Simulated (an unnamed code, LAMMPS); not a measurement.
# Energy and forces of rapidly quenched Fe77P23 (at. %) (66 atoms)

Wanted: forces and levels of rapidly quenched Fe77P23 (at. %) (66 atoms).

Method: Kohn-Sham DFT, PBE, PAW (set soft_2), plane waves, in the unnamed code.

## Step 1: Set-up

The cell holds 66 atoms: 51 Fe and 15 P. Its edges and angles: a = 9.598 Å, b = 9.598 Å, c = 9.598 Å, α = 90.0°, β = 90.0°, γ = 90.0°. 66 atoms (51 Fe, 15 P) placed at random at 5.78 g/cm³, melted at 2200 K for 10 ps at fixed volume with the EAM Fe-P potential (Ackland et al., J. Phys.: Condens. Matter 16, S2629 (2004)). Quenched from 2200 K to 300 K at 100 K/ps and zero pressure, held 5 ps.

Limits known from the start: The quench rate of 100 K/ps is orders of magnitude faster than experiment, which tends to freeze in extra defects. The starting topology of bonds comes from the classical model, and needn't be the one that DFT or experiment would give.

## Step 2: The classical run that made the cell

A classical potential supplies the starting structure, since it reaches far longer times than DFT.

This step: classical MD, EAM Fe-P potential (Ackland et al., J. Phys.: Condens. Matter 16, S2629 (2004)) (LAMMPS 22 Jul 2025 - Update 4).

in.lmp reads:

```
# melt-quench of Fe51P15
units metal
atom_style atomic
boundary p p p
region box block 0 9.8358 0 9.8358 0 9.8358
create_box 2 box
mass 1 55.8450   # Fe
mass 2 30.9738   # P
create_atoms 1 random 51 316546 NULL overlap 1.75 maxtry 2000
create_atoms 2 random 15 316553 NULL overlap 1.75 maxtry 2000
pair_style eam/fs
pair_coeff * * FeP_mm.eam.fs Fe P
neigh_modify delay 0 every 1 check yes
thermo_style custom step time temp pe press density
thermo_modify norm yes
timestep 0.002
thermo 100
min_style cg
minimize 1e-4 1e-4 200 2000
reset_timestep 0
velocity all create 2200 316547 mom yes dist gaussian
fix lim all nve/limit 0.05
fix lan all langevin 2200 2200 0.2 316548 zero yes
thermo 500
run 1000 post no
unfix lim
unfix lan
thermo 833
fix md all nvt temp 2200 2200 0.2
run 5000 post no
unfix md
thermo 950
fix md all npt temp 2200 300 0.2 iso 0 0 2
run 9500 post no
unfix md
thermo 1250
fix md all npt temp 300 300 0.2 iso 0 0 2
run 2500 post no
unfix md
write_dump all custom glass.dump id type xs ys zs modify sort id
```

Run with:

```
lmp -in in.lmp -log none -nocite
```

Numbers of over 12 decimals in the logs are rounded to 6 here.

Log:

```text
LAMMPS (22 Jul 2025 - Update 4)
Created orthogonal box = (0 0 0) to (9.8358 9.8358 9.8358)
Created 51 atoms
Created 15 atoms
   Step          Time           Temp          PotEng         Press         Density
         0   0              0             -1.3264533      555104.36      5.7813374
        64   0.128          0             -3.3081633     -55330.045      5.7813374
Minimization stats:
  Stopping criterion = energy tolerance
  Energy initial, next-to-last, final =
     -1.32645329771605  -3.30784029584543  -3.30816334718944
  Force two-norm initial, final = 93.048363 0.67083092
[... 14 lines left out ...]
[... 1 line left out ...]
   Step          Time           Temp          PotEng         Press         Density
[... 12 lines left out ...]
   Step          Time           Temp          PotEng         Press         Density
     15500   31             338.90606     -3.4196967     -2337.0648      6.2067354
     16250   32.5           257.40558     -3.420965       13604.402      6.256202
     17500   35             356.2831      -3.4283067     -3526.2382      6.1992935
     18000   36             324.39923     -3.4212419      5713.4427      6.2216891
```

## Step 3: Plane-wave single point

The electrons are solved once, with the atoms held.

input.yaml reads:

```yaml
crystal:
  lattice:
    - [9.59805, 0.0, 0.0]
    - [0.0, 9.59805, 0.0]
    - [0.0, 0.0, 9.59805]
  atoms:
    - { symbol: Fe, position: [0.2079, 0.77228, 0.85349], spin: 2.2 }
    - { symbol: Fe, position: [0.26402, 0.67682, 0.57834], spin: 2.2 }
    - { symbol: Fe, position: [0.4718, 0.55333, 0.55055], spin: 2.2 }
    - { symbol: Fe, position: [0.09408, 0.30116, 0.71961], spin: 2.2 }
    - { symbol: Fe, position: [0.50839, 0.33737, 0.43861], spin: 2.2 }
    - { symbol: Fe, position: [0.61678, 0.50219, 0.77161], spin: 2.2 }
    - { symbol: Fe, position: [0.98701, 0.431, 0.33294], spin: 2.2 }
    - { symbol: Fe, position: [0.25153, 0.8584, 0.14202], spin: 2.2 }
    - { symbol: Fe, position: [0.40688, 0.36364, 0.16139], spin: 2.2 }
    - { symbol: Fe, position: [0.25947, 0.44051, 0.38041], spin: 2.2 }
    - { symbol: Fe, position: [0.44112, 0.9476, 0.31545], spin: 2.2 }
    - { symbol: Fe, position: [0.93735, 0.09052, 0.61336], spin: 2.2 }
    - { symbol: Fe, position: [0.35842, 0.16518, 0.81057], spin: 2.2 }
    - { symbol: Fe, position: [0.78994, 0.60037, 0.29386], spin: 2.2 }
    - { symbol: Fe, position: [0.08415, 0.49913, 0.54137], spin: 2.2 }
    - { symbol: Fe, position: [0.58372, 0.51633, 0.02998], spin: 2.2 }
    - { symbol: Fe, position: [0.88627, 0.69535, 0.48638], spin: 2.2 }
    - { symbol: Fe, position: [0.17264, 0.53231, 0.82593], spin: 2.2 }
    - { symbol: Fe, position: [0.55017, 0.29183, 0.70503], spin: 2.2 }
    - { symbol: Fe, position: [0.89696, 0.52393, 0.71154], spin: 2.2 }
    - { symbol: Fe, position: [0.38157, 0.89447, 0.71718], spin: 2.2 }
    - { symbol: Fe, position: [0.59139, 0.01622, 0.77757], spin: 2.2 }
    - { symbol: Fe, position: [0.67985, 0.14588, 0.51899], spin: 2.2 }
    - { symbol: Fe, position: [0.54434, 0.76354, 0.17451], spin: 2.2 }
    - { symbol: Fe, position: [0.17751, 0.02571, 0.90245], spin: 2.2 }
    - { symbol: Fe, position: [0.18978, 0.49237, 0.11619], spin: 2.2 }
    - { symbol: Fe, position: [0.61852, 0.7484, 0.92862], spin: 2.2 }
    - { symbol: Fe, position: [0.14184, 0.24983, 0.22545], spin: 2.2 }
    - { symbol: Fe, position: [0.57059, 0.24882, 0.97991], spin: 2.2 }
    - { symbol: Fe, position: [0.40476, 0.13735, 0.56413], spin: 2.2 }
    - { symbol: Fe, position: [0.59239, 0.73496, 0.42081], spin: 2.2 }
    - { symbol: Fe, position: [0.14081, 0.23052, 0.47169], spin: 2.2 }
    - { symbol: Fe, position: [0.38081, 0.41479, 0.90307], spin: 2.2 }
    - { symbol: Fe, position: [0.33496, 0.10219, 0.08327], spin: 2.2 }
    - { symbol: Fe, position: [0.77781, 0.27637, 0.76479], spin: 2.2 }
    - { symbol: Fe, position: [0.3605, 0.63386, 0.04579], spin: 2.2 }
    - { symbol: Fe, position: [0.91502, 0.16013, 0.30614], spin: 2.2 }
    - { symbol: Fe, position: [0.68387, 0.9769, 0.3133], spin: 2.2 }
    - { symbol: Fe, position: [0.41643, 0.89839, 0.95018], spin: 2.2 }
    - { symbol: Fe, position: [0.0942, 0.65332, 0.30187], spin: 2.2 }
    - { symbol: Fe, position: [0.57681, 0.99149, 0.08052], spin: 2.2 }
    - { symbol: Fe, position: [0.63451, 0.75584, 0.66779], spin: 2.2 }
    - { symbol: Fe, position: [0.89467, 0.31777, 0.5373], spin: 2.2 }
    - { symbol: Fe, position: [0.55126, 0.52303, 0.27942], spin: 2.2 }
    - { symbol: Fe, position: [0.18587, 0.29594, 0.95149], spin: 2.2 }
    - { symbol: Fe, position: [0.75733, 0.38738, 0.13749], spin: 2.2 }
    - { symbol: Fe, position: [0.40355, 0.63518, 0.79631], spin: 2.2 }
    - { symbol: Fe, position: [0.56738, 0.1959, 0.24539], spin: 2.2 }
    - { symbol: Fe, position: [0.72272, 0.50387, 0.53878], spin: 2.2 }
    - { symbol: Fe, position: [0.34851, 0.65368, 0.31461], spin: 2.2 }
    - { symbol: Fe, position: [0.31997, 0.39111, 0.65114], spin: 2.2 }
    - { symbol: P, position: [0.74466, 0.34478, 0.36453] }
    - { symbol: P, position: [0.33956, 0.18169, 0.33076] }
    - { symbol: P, position: [0.08477, 0.67839, 0.04762] }
    - { symbol: P, position: [0.78524, 0.88017, 0.7996] }
    - { symbol: P, position: [0.88943, 0.95028, 0.44028] }
    - { symbol: P, position: [0.0682, 0.01469, 0.15333] }
    - { symbol: P, position: [0.22901, 0.84708, 0.37573] }
    - { symbol: P, position: [0.96876, 0.14045, 0.84632] }
    - { symbol: P, position: [0.04156, 0.71785, 0.68062] }
    - { symbol: P, position: [0.8013, 0.53364, 0.92927] }
    - { symbol: P, position: [0.78579, 0.81848, 0.13688] }
    - { symbol: P, position: [0.54107, 0.94146, 0.52863] }
    - { symbol: P, position: [0.98765, 0.34949, 0.09123] }
    - { symbol: P, position: [0.19351, 0.05638, 0.62947] }
    - { symbol: P, position: [0.74968, 0.13407, 0.11317] }
magnetization:
  spin_polarized: true
kpoints:
  mp_grid: { grid: [2, 2, 2] }
hamiltonian:
  xc: pbe
scf:
  occupations: { method: methfessel_paxton, width: 0.15 }
  lower_state_search: "off"
output:
  forces: true
  stress: true
  populations: true
  dos:
    method: { smearing: { sigma: 0.1 } }
    de: 0.1
    projected: { site_lists: { Fe: [Fe], P: [P] } }
  eigenvalues: true
  write_density: true
  write_potential: true
  volumetric_format: npy
```

Run with:

```
dft run input.yaml --threads 8 --pin off --max-ram 15872MiB --backend cpu --events-out ev --progress --plain --runs-dir out
```

Log:

```text
Engine: dft, x86_64-unknown-linux-gnu
Pseudopotentials: kind: paw
Pseudopotential: Fe, paw, valence charge 16, recommended cutoff 420 eV (normal), Fe.paw
Pseudopotential: P, paw, valence charge 5, recommended cutoff 420 eV (normal), P.paw
[... 5 lines on functional and potentials left out ...]
Crystal: 66 atoms, lattice volume = 884.197 Å³
Basis set: ecut = 420 eV, 17269 PW (Γ), exchange–correlation on 144×144×144 points (8 copies of the dense FFT grid, shifted against one another)
Bands: 602, of which v1, the nominal top of the filled ones, is band 446 counted from 1 (445 counted from 0)
Symmetry: 1 space group operations
Space group: P1 (ITA 1), of the structure as read, at distance tolerance 9.6e-5 Å
Magnetic group: BNS 1.1 (UNI 1), of the structure as read, at distance tolerance 9.6e-5 Å
k-points: 8
[... 5 lines on functional and potentials left out ...]
Initial density: superposition of atomic densities (chi_scale 0.1, normalization cell)
Starting moments: Σ|m| = 112.2 μB on 51 of 66 sites
Initial wavefunctions: pseudopotential atomic-orbital guess
Functional: x = pbe(κ = 0.804, μ = 0.219515), c = pbe(β = 0.066725)
SCF iter   1: F=—  HF=-239850.097457 eV  |F-HF|=—  |Δ(HF+E_count)|=         —  Δρ=6.54e-2 (↑3.75e-2 ↓6.54e-2)  dr2=3.85e2  dr2_m=6.67e0  M=102.116 μB ∫|m|=106.614 μB  β_m=0.30  ethr=3.10e-3  ⟨swp⟩=5.6  Hψ=34622  notcnv=0  defer=117
preconditioner: auto → Kerker (q_TF=auto, 2.732 Å⁻¹)  [metal: Δε(μ)=0.003 eV  Ē_g=6.581 eV  σ=0.150 eV  W_gap=0.02  n_scr=304 (ndim 8)  ℏωp=27.4 eV  f_vac=0.005  D(μ)=67.54/eV (n_scr^D=750)]
spin=Collinear: Kerker preconditioning applied to the charge; magnetization (m = ρ↑ − ρ↓) channel mixes plain (no charge-response kernel on spin).
SCF iter   2: F=—  HF=-239849.207074 eV  |F-HF|=—  |Δ(HF+E_count)|=   8.90e-1  S|Δr|=    0.00e0  Δρ=9.83e-2 (↑7.51e-2 ↓9.83e-2)  dr2=2.79e2  dr2_m=7.84e0  M=92.312 μB ∫|m|=97.332 μB  β_m=0.30  ethr=3.10e-3  ⟨swp⟩=3.0  Hψ=15424  notcnv=0  defer=1459
SCF iter   3: F=—  HF=-239845.000600 eV  |F-HF|=—  |Δ(HF+E_count)|=    4.21e0  S|Δr|=    0.00e0  Δρ=7.55e-2 (↑4.34e-2 ↓7.55e-2)  dr2=3.24e2  dr2_m=4.89e0  M=101.350 μB ∫|m|=107.450 μB  β_m=0.30  ethr=3.10e-3  ⟨swp⟩=3.2  Hψ=24626  notcnv=0  defer=1444
SCF iter   4: F=—  HF=-239835.212970 eV  |F-HF|=—  |Δ(HF+E_count)|=    9.79e0  S|Δr|=    0.00e0  Δρ=4.55e-2 (↑2.94e-2 ↓4.55e-2)  dr2=7.43e1  dr2_m=2.96e0  M=102.496 μB ∫|m|=109.037 μB  β_m=0.30  ethr=3.10e-3  ⟨swp⟩=3.1  Hψ=22552  notcnv=0  defer=1442
SCF iter   5: F=—  HF=-239834.189774 eV  |F-HF|=—  |Δ(HF+E_count)|=    1.02e0  S|Δr|=    0.00e0  Δρ=4.03e-2 (↑3.01e-2 ↓4.03e-2)  dr2=5.29e1  dr2_m=2.07e0  M=102.556 μB ∫|m|=109.608 μB  β_m=0.30  ethr=3.10e-3  ⟨swp⟩=3.1  Hψ=19842  notcnv=0  defer=1429
SCF iter   6: F=—  HF=-239832.926525 eV  |F-HF|=—  |Δ(HF+E_count)|=    1.26e0  S|Δr|=    0.00e0  Δρ=1.98e-2 (↑1.88e-2 ↓1.98e-2)  dr2=7.96e0  dr2_m=1.70e0  M=104.547 μB ∫|m|=111.866 μB  β_m=0.30  ethr=3.10e-3  ⟨swp⟩=3.6  Hψ=12933  notcnv=0  defer=1424
SCF iter   7: F=—  HF=-239832.998835 eV  |F-HF|=—  |Δ(HF+E_count)|=   7.23e-2  S|Δr|=    0.00e0  Δρ=1.76e-2 (↑1.44e-2 ↓1.76e-2)  dr2=3.52e0  dr2_m=1.48e0  M=105.341 μB ∫|m|=113.070 μB  β_m=0.30  ethr=8.94e-4  ⟨swp⟩=2.5  Hψ=10656  notcnv=0  defer=1415
SCF iter   8: F=—  HF=-239833.092327 eV  |F-HF|=—  |Δ(HF+E_count)|=   9.35e-2  S|Δr|=    0.00e0  Δρ=1.66e-2 (↑1.66e-2 ↓1.61e-2)  dr2=7.70e0  dr2_m=9.24e-1  M=105.868 μB ∫|m|=113.939 μB  β_m=0.30  ethr=3.95e-4  ⟨swp⟩=2.6  Hψ=14786  notcnv=0  defer=1417
SCF iter   9: F=—  HF=-239832.980253 eV  |F-HF|=—  |Δ(HF+E_count)|=   1.12e-1  S|Δr|=    0.00e0  Δρ=1.08e-2 (↑1.08e-2 ↓1.01e-2)  dr2=4.72e-1  dr2_m=8.16e-1  M=106.548 μB ∫|m|=114.878 μB  β_m=0.30  ethr=3.95e-4  ⟨swp⟩=2.2  Hψ=10008  notcnv=0  defer=1417
SCF iter  10: F=—  HF=-239833.067849 eV  |F-HF|=—  |Δ(HF+E_count)|=   8.76e-2  S|Δr|=    0.00e0  Δρ=9.27e-3 (↑9.21e-3 ↓9.27e-3)  dr2=4.01e-1  dr2_m=6.30e-1  M=107.059 μB ∫|m|=115.587 μB  β_m=0.30  ethr=5.29e-5  ⟨swp⟩=1.6  Hψ=8969  notcnv=0  defer=1417
[...]
spin-set hold released at iteration 13 (site moments contracting): the magnetisation degrees of freedom join the quasi-Newton model from the next iteration; the mixer history was flushed
[...]
SCF iter  37: F=—  HF=-239833.331689 eV  |F-HF|=—  |Δ(HF+E_count)|=   2.13e-8  S|Δr|=    0.00e0  Δρ=1.38e-5 (↑9.04e-6 ↓1.38e-5)  dr2=3.90e-6  dr2_m=3.59e-7  M=110.544 μB ∫|m|=120.096 μB  β_m=0.32  ethr=6.36e-10  ⟨swp⟩=2.0  Hψ=9366  notcnv=0  defer=1406
SCF iter  38: F=—  HF=-239833.331689 eV  |F-HF|=—  |Δ(HF+E_count)|=   5.40e-8  S|Δr|=    0.00e0  Δρ=1.19e-5 (↑4.48e-6 ↓1.19e-5)  dr2=2.43e-6  dr2_m=2.48e-7  M=110.544 μB ∫|m|=120.096 μB  β_m=0.37  ethr=4.38e-10  ⟨swp⟩=1.1  Hψ=8221  notcnv=0  defer=1406
SCF iter  39: F=—  HF=-239833.331689 eV  |F-HF|=—  |Δ(HF+E_count)|=   1.26e-7  S|Δr|=    0.00e0  Δρ=1.21e-5 (↑6.88e-6 ↓1.21e-5)  dr2=3.81e-6  dr2_m=1.31e-7  M=110.543 μB ∫|m|=120.095 μB  β_m=0.32  ethr=2.73e-10  ⟨swp⟩=2.0  Hψ=9993  notcnv=0  defer=1406
SCF iter  40: F=—  HF=-239833.331689 eV  |F-HF|=—  |Δ(HF+E_count)|=   5.75e-8  S|Δr|=    0.00e0  Δρ=7.98e-6 (↑5.59e-6 ↓7.98e-6)  dr2=1.75e-6  dr2_m=7.70e-8  M=110.544 μB ∫|m|=120.096 μB  β_m=0.27  ethr=2.73e-10  ⟨swp⟩=2.0  Hψ=10094  notcnv=0  defer=1406
SCF iter  41: F=—  HF=-239833.331689 eV  |F-HF|=—  |Δ(HF+E_count)|=   4.76e-8  S|Δr|=    0.00e0  Δρ=5.80e-6 (↑2.39e-6 ↓5.80e-6)  dr2=6.30e-7  dr2_m=5.06e-8  M=110.544 μB ∫|m|=120.096 μB  β_m=0.29  ethr=1.97e-10  ⟨swp⟩=1.5  Hψ=8384  notcnv=0  defer=1406
SCF iter  42: F=—  HF=-239833.331689 eV  |F-HF|=—  |Δ(HF+E_count)|=   1.40e-8  S|Δr|=    0.00e0  Δρ=3.27e-6 (↑2.67e-6 ↓3.27e-6)  dr2=2.18e-7  dr2_m=2.40e-8  M=110.544 μB ∫|m|=120.096 μB  β_m=0.36  ethr=7.07e-11  ⟨swp⟩=1.5  Hψ=8255  notcnv=0  defer=1406
SCF iter  43: F=—  HF=-239833.331689 eV  |F-HF|=—  |Δ(HF+E_count)|=   2.73e-8  S|Δr|=    0.00e0  Δρ=3.69e-6 (↑2.58e-6 ↓3.69e-6)  dr2=3.92e-7  dr2_m=1.08e-8  M=110.543 μB ∫|m|=120.095 μB  β_m=0.30  ethr=2.45e-11  ⟨swp⟩=2.0  Hψ=10326  notcnv=0  defer=1406
SCF iter  44: F=—  HF=-239833.331689 eV  |F-HF|=—  |Δ(HF+E_count)|=   3.49e-9  S|Δr|=    0.00e0  Δρ=3.05e-6 (↑1.56e-6 ↓3.05e-6)  dr2=1.90e-7  dr2_m=1.32e-8  M=110.544 μB ∫|m|=120.096 μB  β_m=0.26  ethr=2.45e-11  ⟨swp⟩=2.0  Hψ=10279  notcnv=0  defer=1406
SCF iter  45: F=—  HF=-239833.331689 eV  |F-HF|=—  |Δ(HF+E_count)|=   4.07e-9  S|Δr|=    0.00e0  Δρ=2.17e-6 (↑1.69e-6 ↓2.17e-6)  dr2=1.56e-7  dr2_m=3.64e-9  M=110.544 μB ∫|m|=120.096 μB  β_m=0.22  ethr=2.13e-11  ⟨swp⟩=1.9  Hψ=9591  notcnv=0  defer=1406
SCF iter  46: F=-239833.331689 eV  HF=-239833.331689 eV  |F-HF|=1.78e-8  |Δ(HF+E_count)|=   4.37e-9  S|Δr|=    0.00e0  Δρ=1.03e-6 (↑6.54e-7 ↓1.03e-6)  dr2=2.14e-8  dr2_m=2.74e-9  M=110.544 μB ∫|m|=120.096 μB  ethr=1.12e-11  ⟨swp⟩=14.0  Hψ=63424  notcnv=0
SCF 1 converged in 46 iterations: F = -239833.331689 eV  dr2 = 2.14e-8
  greatest PAW one-centre occupation: 1.002 electrons in one spin orbital (limit 2), on the Fe atom at site 34 (counted from 0), in its partial waves of l = 1
this state was not tested for a lower state beside it, because cold or Methfessel-Paxton smearing, or corrected tetrahedra, fill the levels in a way that the test cannot read (fill_not_monotonic; see scf.lower_state_search)
SCF converged after 46 iterations
Magnetization: 110.5435 μB (500.7718 up, 390.2282 down)
Absolute magnetization: 120.1061 μB (∫|ρ↑−ρ↓|, with the PAW one-centre terms)
Spin contamination: 2.8985 ħ² per cell (⟨S²⟩ above its minimum at these occupations)
Per-site moments (μB) at R_I (Å): [(2.036317, 0.966469), (2.415982, 0.963270), (2.319755, 0.963270), (2.289263, 0.950110), (1.989953, 0.973899), (1.939115, [...]
Free energy (F): -239833.331689 eV
Harris-Foulkes:  -239833.331689 eV  (|F-HF|=1.78e-8)
Internal energy: -239833.349757 eV  (E = F + TS)
E sigma→0 (E₀):  -239833.336206 eV
Entropy (-TS):   0.018068 eV (0.274 meV/atom)
Fermi energy:    14.506782 eV
Step filling:    the computed levels leave a gap of 0.0010 eV = 0.0 smearing widths at the electron count; against every level under it full and every level over it empty, smearing changes F+E_penalty+E_count by +5.324 meV and its σ→0 estimate by +0.807 meV
--- Per-component energies (eV) ---
  E_band       = -13569.263200
  E_kinetic    = 18902.961047
  E_local      = -169066.227664  (includes V_loc(G=0)·N_el)
  E_nonlocal   = 11701.334187
  E_hartree    = 74461.910737
  E_xc         = -6907.978435
  E_vxc        = -8618.385755  (∫ρ·V_xc dr)
  E_paw        = -78256.111215  (= ΣΔE_a)
  E_vpaw       = -15412.793554  (= ΣTr[D̂ρ^β])
  E_aug_tail   = 0.043949  (compensation charges beyond the density's cutoff)
  E_ewald      = -90669.282364
  E_smearing   = 0.018068  (= −TS)
  E_closure    = -0.000000  (closes the sum)
  Σ components = -239833.331689   (vs F -239833.331689, Δ=0.00e0)
--- Forces (eV/Å), atoms counted from 1 ---
  atom   1  Fe    -0.72004089     0.52255913     0.28527754
  atom   2  Fe    -0.82625628     0.30887374    -0.39755267
  atom   3  Fe     0.32173243     0.53833444    -0.23888215
  atom   4  Fe    -0.44369948    -0.65431030    -0.12022428
  atom   5  Fe    -0.62361937    -0.49477407     0.35500419
  atom   6  Fe     0.72084327     0.71206115     0.67203590
  atom   7  Fe    -0.41259422    -0.25456278    -1.55855408
  atom   8  Fe    -0.83308993    -0.31113838    -0.20097297
  atom   9  Fe    -1.16608871    -0.16971072    -0.10261185
  atom  10  Fe     0.78813914    -0.43428742     0.04318554
  atom  11  Fe    -1.16924770     0.42340771    -0.07634685
  atom  12  Fe     0.61445808     0.07101424     0.34196736
  atom  13  Fe     0.19749409    -0.65594685     0.18683792
  atom  14  Fe     0.05427962     1.01094640    -1.23003636
[...]
atom  65  P      0.05408863    -0.00664371     1.31092636
  atom  66  P      0.70823191     0.50851651    -0.02823424
  max |Σ_I F_I| component: 1.45e-5 eV/Å
--- Stress (GPa, compression-positive) ---
       -5.479635       1.191501      -0.328211
        1.191500      -4.800476       0.825613
       -0.328211       0.825613      -5.815821
  P = ⅓ Tr σ = -5.3653 GPa (-53.653 kbar)
--- Band table (eV; the first three rows and the last of 16) ---
  k-point 0 ↑: bands = ["-73.9747", "-73.9385", "-73.9370", "-73.9219", [... 586 levels ...], "22.4614", "22.5171", "22.5627", "22.6857", "22.7498", "22.7915", "22.8177", "22.9447", "22.9873", "23.1028", "23.1518", "23.1674"]
[...]
--- Löwdin populations: 66 sites ---
  site symbol       q [e]    m [muB]
     0     Fe     15.7088     2.1025
     1     Fe     15.6391     2.4899
     2     Fe     15.7977     2.4027
[...]
65      P      5.2413    -0.1253
  spilling = 0.012404 (of n_electrons = 891.000000)
```

Wall time 4 min (8 threads of Intel Xeon 6975P-C (Granite Rapids), shared host); peak memory 11 GiB.

Reading the cycles: dr2 is the Hartree energy of the density residual (eV), the measure of convergence; HF is the Harris–Foulkes estimate of the energy, which meets the free energy F at convergence.

The program notes that it cut back its work space to fit the memory limit and the stability of the SCF solution was not settled.

The run gave:

- free energy: -239833.3317 eV
- free energy per atom: -3633.8384 eV/atom
- SCF cycles: 46
- pressure: -5.365 GPa
- r.m.s. force component: 0.6188 eV/Å
- longest force: 1.869 eV/Å
- Fermi energy: 14.51 eV
- levels partly filled by over 2 per cent: 117
- total moment: 110.5 μB
- absolute moment: 120.1 μB
- spilling of the projection: 0.0124

Neighbours are counted within 3.23 Å (Fe-Fe), 3.18 Å (Fe-P).

Length of the force by element and coordination:

```csv
element,coordination,atoms,mean length of the force (eV/Å),spread,least,most
Fe,all,51,1.01,0.393,0.284,1.87
Fe,10,6,1.04,0.340,0.636,1.59
Fe,11,11,1.11,0.499,0.284,1.77
Fe,12,16,1.04,0.322,0.501,1.87
Fe,13,14,0.932,0.403,0.436,1.74
Fe,14,4,0.877,0.244,0.501,1.18
P,all,15,0.963,0.325,0.453,1.47
P,4,1,0.626,0,0.626,0.626
P,5,5,0.948,0.430,0.453,1.47
P,6,5,1.06,0.237,0.850,1.41
P,7,1,1.31,0,1.31,1.31
P,8,1,0.790,0,0.790,0.790
P,9,1,0.700,0,0.700,0.700
P,10,1,0.979,0,0.979,0.979
```

Magnetic moments by element and coordination:

```csv
element,coordination,atoms,mean moment (μB),spread,least,most
Fe,all,51,2.19,0.284,1.38,2.65
Fe,10,6,2.20,0.193,1.95,2.49
Fe,11,11,2.03,0.300,1.46,2.49
Fe,12,16,2.11,0.307,1.38,2.58
Fe,13,14,2.36,0.176,1.94,2.65
Fe,14,4,2.39,0.0636,2.31,2.46
P,all,15,-0.0964,0.024,-0.153,-0.0631
P,4,1,-0.153,0,-0.153,-0.153
P,5,5,-0.105,0.0182,-0.127,-0.0811
P,6,5,-0.079,0.0183,-0.111,-0.0631
P,7,1,-0.096,0,-0.096,-0.096
P,8,1,-0.100,0,-0.100,-0.100
P,9,1,-0.0822,0,-0.0822,-0.0822
P,10,1,-0.0926,0,-0.0926,-0.0926
```

(Continued in part 2 of 2.)

[Logs are printed without paths, hosts, clocks, repeated set-up lines and the standing remarks that a program may print on its own settings, such as how far it seeks lower states.]

[Hosts, paths, dates, database ids (printed as entryN), source tags and the programs' standing remarks are cut or masked in the printed files.]
